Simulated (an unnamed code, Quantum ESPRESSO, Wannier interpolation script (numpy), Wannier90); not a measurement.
# 2H PtSe2 monolayer: spin Hall conductivity from Wannier functions, part 3 of 3

Wanted: a Wannier model of 2H PtSe2 monolayer with spin–orbit coupling and its spin Hall conductivity.

Quantum ESPRESSO and Wannier90; PBE, plane waves, spinors with spin–orbit coupling; Wannier interpolation.

So far. Step 4 (SCF on spinors): The run, held to time reversal, converged; its Fermi energy lies at 1.22 eV on this program's zero.

### 10. Sums over the zone

Level of this step: Wannier interpolation of PBE plane-wave DFT on spinors with spin-orbit coupling, PseudoDojo norm-conserving fully relativistic potentials; rigid bands, intrinsic parts (Wannier interpolation script (numpy)).

Now the model is summed over the zone. Several meshes show the convergence; the finer ones use the symmetry of the state to skip equivalent points.

A script takes Wannier90's subspace and gauge as they are, with no iterations of its own, and reads the exact spin matrices. Pairs of states closer than 0.02 eV are damped in the spin and orbital sums (the key broadening serves the optics alone). Meshes are rounded to multiples of the Wannier mesh, and the results are averaged over the point group, which imposes its zeros and equalities. The cell holds 16.3 Å along the normal, vacuum included. Logs give S/cm of that cell; tables and results give the sheet's conductance, and components with a current or field along the normal have no meaning.

Contents of berry.in:

```
seed = w
model = wannier90
reduce_mesh = true
fermi_energy = 1.22424
temperature = 100
threads = 4
electrons = 22
meshes = 52 52 1  112 112 1  164 164 1
outer_window = -14.04 20.22
frozen_window = -14.04 3.64
broadening = 0.2
plane = -0.5 -0.5 -0.0  1 0 0  0 1 0
plane_points = 61
node_window = 0.2
node_mesh = 14
```

Launch:

```console
$ python berry.py berry.in
```

What it wrote:

```text
Wannier interpolation of Berry-phase quantities

 bands 94, functions 28, k-points 16 (4 4 1), neighbours 8
 states in the outer window: 84 to 92; frozen: 26 to 26
 subspace: Omega_I = 30.4857 A^2 [...]; least singular value of the projections 3.95e-01; [...]; share on the trial orbitals 0.9674
 total spread 40.5886 A^2
   n      centre (A)                     spread (A^2)
   1    0.0000    0.0000    8.1600     1.8654
   2    0.0000    0.0000    8.1600     1.8654
   3    0.0000    0.0000    8.1600     1.0129
   4    0.0000    0.0000    8.1600     1.0129
   5    0.0000   -0.0014    8.1600     0.9889
   6    0.0000   -0.0014    8.1600     0.9889
[...]
sums are averaged over 24 operations of the point group (12 with time reversal)
 Fermi level of the model for 22 electrons at 100 K: 1.2657 eV (+42 meV from the typed one)
 model ready after 1 s

 anomalous Hall conductivity at the Fermi level (S/cm)
   mesh            T = 0: yz          zx          xy    |  T: yz          zx          xy       seconds   points summed
   52   52    1          0.0         0.0         0.0  |         0.0         0.0         0.0       1.0      2704
  112  112    1          0.0         0.0         0.0  |         0.0         0.0         0.0       0.5      1280
  164  164    1          0.0         0.0         0.0  |         0.0         0.0         0.0       0.9      2576
 mesh 52 52 1: spin Hall z:xy x:yz y:zx      74.3     -14.5      42.3; orbital     794.4    -252.0     135.5; Nernst   0.000   0.000   0.000
 mesh 112 112 1: spin Hall z:xy x:yz y:zx      73.1     -12.9      42.0; orbital     792.4    -249.6     132.9; Nernst   0.000   0.000   0.000
 mesh 164 164 1: spin Hall z:xy x:yz y:zx      73.8     -12.7      41.8; orbital     793.3    -249.9     132.7; Nernst   0.000   0.000   0.000
 largest part removed by the averaging on the shifted mesh 52 52 1 (noise of model and mesh): ahc 3, shc 3, ohc 4

 at the Fermi level, T = 100 K: states below 21.999, density of states 2.909 /eV a cell
[...]
plasma energies xx yy zz (eV):    2.496    2.496    0.000
[...]
spin Hall conductivity ((hbar/e) S/cm); rows current, columns field
   x         0.0        0.0        0.0
             0.0        0.0      -12.7
             0.0      -41.8        0.0
   y         0.0        0.0       12.7
             0.0        0.0        0.0
            41.8        0.0        0.0
   z         0.0       73.8        0.0
           -73.8        0.0        0.0
             0.0        0.0        0.0
 orbital (atom-centred) Hall conductivity ((hbar/e) S/cm); rows current, columns field
   x         0.0        0.0        0.0
             0.0        0.0     -249.9
             0.0     -132.7        0.0
   y         0.0        0.0      249.9
             0.0        0.0        0.0
           132.7        0.0        0.0
   z         0.0      793.3        0.0
          -793.3        0.0        0.0
             0.0        0.0        0.0
[...]
curvature map on 61 x 61 points: largest |Omega| x y z (A^2)        0.0        0.0       32.7

 touching points of neighbouring bands within 0.2 eV: 7 found (0 s; the search isn't exhaustive)
    k (fractional)              lower band  E-EF (eV)  Chern number
  -0.1030   0.2244   0.0000       22      -0.152 line or unresolved
   0.2244  -0.1030   0.0000       22      -0.152 line or unresolved
   0.1892  -0.1892   0.0000       21      -0.140 line or unresolved
  -0.1882   0.1882   0.0000       21      -0.138 line or unresolved
   0.2456  -0.2456   0.0000       23      -0.001 line or unresolved
  -0.2239   0.1095   0.0000       22      -0.150 line or unresolved
   0.1095  -0.2239   0.0000       22      -0.150 line or unresolved

 done after 5 s
```

It took 5 s on 4 threads of Intel Xeon Platinum 8488C (Sapphire Rapids), shared host; peak memory 0.14 GiB.

Counting electrons on the dense mesh moves the Fermi energy by +42 meV from the typed one; the mesh and smearing of the self-consistent run and the miss of the model all enter. All sums of the script use the moved value.

The model follows the run's bands within 1.5 eV of the Fermi energy to 20 meV r.m.s. and 81 meV at worst, inside the 50 and 400 meV that were set as limits.

On the meshes from coarse to fine the spin Hall component z:xy at 100 K reads 0.313, 0.308 and 0.311 (hbar/e) e²/h. The last step changes it by under 1 %, so at the Fermi energy the sum has settled for this model.

T = 100 K, mesh [164, 164, 1]. Spin Hall conductivity, z:xy against shift of the Fermi energy, zero at the neutral filling:

```
shift of the Fermi energy (eV)  spin Hall conductivity, z:xy ((hbar/e) e²/h)
                         -1.50                                         0.693
                         -1.40                                         0.568
                         -1.30                                         0.449
                         -1.20                                         0.386
                         -1.10                                         0.343
                         -1.00                                         0.322
                         -0.90                                         0.326
                         -0.80                                         0.352
                         -0.65                                          0.39
                         -0.55                                         0.355
                         -0.45                                         0.276
                         -0.35                                         0.501
                         -0.25                                         0.944
                         -0.15                                         0.358
                         -0.05                                         0.195
                          0.00                                         0.311
                          0.05                                         0.431
                          0.15                                         0.623
                          0.25                                         0.902
                          0.35                                          1.02
                          0.45                                         0.904
                          0.55                                         0.858
                          0.65                                          1.31
                          0.80                                          1.18
                          0.90                                          1.12
                          1.00                                         0.753
                          1.10                                        -0.012
                          1.20                                         0.547
                          1.30                                         0.049
                          1.40                                        -0.036
                          1.50                                        -0.036
```

The orbital current is built from atom-centred L of all projected shells; its size, and at times its sign, hang on that choice and on the model.

T = 100 K, mesh [164, 164, 1]. Orbital Hall conductivity, z:xy against shift of the Fermi energy, zero at the neutral filling:

shift of the Fermi energy (eV), orbital Hall conductivity, z:xy ((hbar/e) e²/h) and a bar from the least value:
```
    -1.50       1.42 ##########
    -1.35       1.48 ###########
    -1.20       1.32 ##########
    -1.05       1.15 ########
    -0.95       1.06 ########
    -0.80       1.01 #######
    -0.65       1.22 #########
    -0.50       1.82 #############
    -0.35       2.44 ##################
    -0.20       2.66 ###################
    -0.05       3.09 ######################
     0.00       3.34 ########################
     0.05       3.57 ##########################
     0.20       4.09 #############################
     0.35       4.17 ##############################
     0.50       3.75 ###########################
     0.65       3.77 ###########################
     0.80       3.37 ########################
     0.95       3.42 #########################
     1.05       3.96 ############################
     1.20       1.14 ########
     1.35      -0.02 
     1.50      -0.02
```

Sign(Ω) log10(1 + |Ω|/Å²), Ω along z of the filled states over k along [1.0, 0.0, 0.0] and k along [0.0, 1.0, 0.0].

Ten even steps from '0' (-1.01) to '9' (1.01), each cell a mean:
```
455666666666655443333323333344
445556666666555443333333333334
344555544444555443333333333333
334454434333344444333333333333
334455435212444555433333333333
334566546421355556553322333332
334566443610034435665433333333
334567875832022767876543333333
334566888975222779887664333333
444456456997544589875365444444
444455543877554557774355544444
555554446522244544221654445555
555555436421014554200345345555
666666533211022777420111334566
666666654321232779761421234566
666666665433465569983655334566
766666776644344446875354334566
666666666665444555787465445566
666666666666555556666565545566
666666666666655444555554444556
566666666666655444333333344455
556666676666655443333333333445
```
Columns: k along [1.0, 0.0, 0.0] from -0.5 to 0.5; rows upwards: k along [0.0, 1.0, 0.0] from -0.5 to 0.5.

### 11. By hand

The log gives 73.8 (ħ/e) × S/cm for a cell 16.32 Å high. A sheet's conductance is that value times the height: 73.8 S/cm × 16.32×10⁻⁸ cm = 1.204×10⁻⁵ S. One quantum is e²/h = 3.874×10⁻⁵ S, so the sheet carries 0.311 (ħ/e) × e²/h, whatever the vacuum.

### 12. What came out

```json
{
  "spin Hall conductivity z:xy (spin:current,field) at 100 K": "0.311 (hbar/e) e²/h",
  "orbital Hall conductivity z:xy at 100 K, atom-centred L of all projected shells": "3.34 (hbar/e) e²/h",
  "Wannier functions": "28, miss along the path 20 meV r.m.s. near the Fermi energy"
}
```

The spin Hall conductivity z:xy is 0.311 (hbar/e) e²/h. Within ±1.0 eV this spin Hall component is largest in size, about 1.4, with the Fermi energy shifted by 0.70 eV; away from zero shift the mesh wasn't checked. The curvature on the map reaches about 33 Å². Only the intrinsic part is computed; wherever there are carriers, scattering adds side-jump and skew parts of either sign.

[Logs and program files are shortened in this print: banners, set-up blocks, solver, clock and traceback lines can be left out without a mark of their own.]

[Logs are printed without paths, hosts, clocks, repeated set-up lines and the standing remarks that a program may print on its own settings, such as how far it seeks lower states.]

[Hosts, paths, dates, database ids (printed as entryN), source tags and the programs' standing remarks are cut or masked in the printed files.]

[Where a cell is said to come from a database of computed structures, the database is the Materials Project.]

[Lattice constants of own cells that a recipe calls measured were typed without a cited source.]

[This study's Quantum ESPRESSO runs used version 7.5.]
